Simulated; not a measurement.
# MgBe2 (built on the sites of a database entry of Ba2Cd), mode at q = (0, 0, -0.5) of 194.6i cm⁻¹, pattern of space group no. 63: energy from the parent against largest atomic shift, fitted and tested on a withheld row

System: MgBe2 (built on the sites of a database entry of Ba2Cd), mode at q = (0, 0, -0.5) of 194.6i cm⁻¹, pattern of space group no. 63, 4 Be and 2 Mg in the cell. Cell as run: a = 3.923, b = 3.923, c = 5.103 Å, angles 67.4, 90.0, 90.0°, 6 atoms. From the study “What MgBe2 (built on the sites of a database entry of Ba2Cd) distorts into”.

Method: DFT PBEsol, scalar-relativistic, plane waves, PAW. Settings shared by all rows: cutoff 420 eV, Methfessel-Paxton occupations, smearing width 0.15 eV. Each path keeps the symmetry of its pattern, so a lower phase may lie along a pattern not tried. The q mesh stands for a supercell only 5.5 Å across, so branches between the solved wavevectors are rough. The starting cell was built on a prototype and not taken from a measurement, so the phase need not exist.

Results; the value marked ? is withheld:

| largest atomic shift (Å) | energy from the parent (meV/atom) |
| --- | --- |
| 0 | 0.00 |
| 0.04 | -0.65 |
| 0.08 | -2.49 |
| 0.14 | -6.68 |
| 0.22 | -12.20 |
| 0.32 | ? |
| 0.45 | 11.73 |

Q: Fit the rows given and predict the energy from the parent at largest atomic shift = 0.32 Å.

**Law.** Measured from the parent, where it is zero, the energy is expanded in even powers of the amplitude, as for a mode whose two signs are alike. In symbols, E = c2 u² + c4 u⁴ + c6 u⁶, with energy from the parent in meV/atom.

**Fit.** Least squares on 5 rows gives c2 = -407.927, c4 = 3510.17 and c6 = -5973.63.

| largest atomic shift (Å) | computed | fit | computed − fit |
| --- | --- | --- | --- |
| 0.04 | -0.65 | -0.644 | -0.006 |
| 0.08 | -2.49 | -2.469 | -0.021 |
| 0.14 | -6.68 | -6.692 | 0.012 |
| 0.22 | -12.20 | -12.198 | -0.002 |
| 0.45 | 11.73 | 11.730 | 0.000 |

The quadratic term is negative, so the parent is unstable along this mode; the fit's minimum lies at u = 0.266 Å, 13.4 meV/atom down.

**Prediction.** At largest atomic shift = 0.32 Å the law predicts -11.379 meV/atom. The computed value is -16.03 meV/atom, 4.651 below the prediction (40.9 % of it). The row lies between fitted rows, so this is an interpolation. The miss is 410 times the rms residual of the fit, 0.011.

So the prediction fails: the law follows the fitted rows but not this one.

Wall times in the study that this comes from, which may hold more runs than are used here (PBEsol, MgBe2, cutoff 420 eV), all on 4 threads of Arm Neoverse V2, shared host:

| run | atoms | k-mesh | q-mesh | runs | wall time |
| --- | --- | --- | --- | --- | --- |
| SCF | 3 | 8×8×8 | – | 1 | 0.47 s |
| cell relaxation | 3 | 10×10×10 | – | 1 | 5.3 s |
| cell relaxation | 3 | 18×18×18 | – | 1 | 13 s |
| cell relaxation | 3 | 20×20×20 | – | 1 | 21 s |
| SCF | 3 | 20×20×20 | – | 1 | 3 s |
| DFPT phonons | 3 | 20×20×20 | – | 1 | 61 s |
| DFPT phonons | 3 | 20×20×20 | 2×2×2 | 1 | 5.4 min |
| SCF | 6 | 8×8×8 | – | 16 | 1.8 to 3 s each |
| cell relaxation | 6 | 8×8×8 | – | 1 | 19 s |
| cell relaxation | 6 | 10×10×8 | – | 1 | 16 s |
| DFPT phonons | 6 | 10×10×8 | – | 1 | 49 s |

[Hosts, paths, dates, database ids (printed as entryN), source tags and the programs' standing remarks are cut or masked in the printed files.]
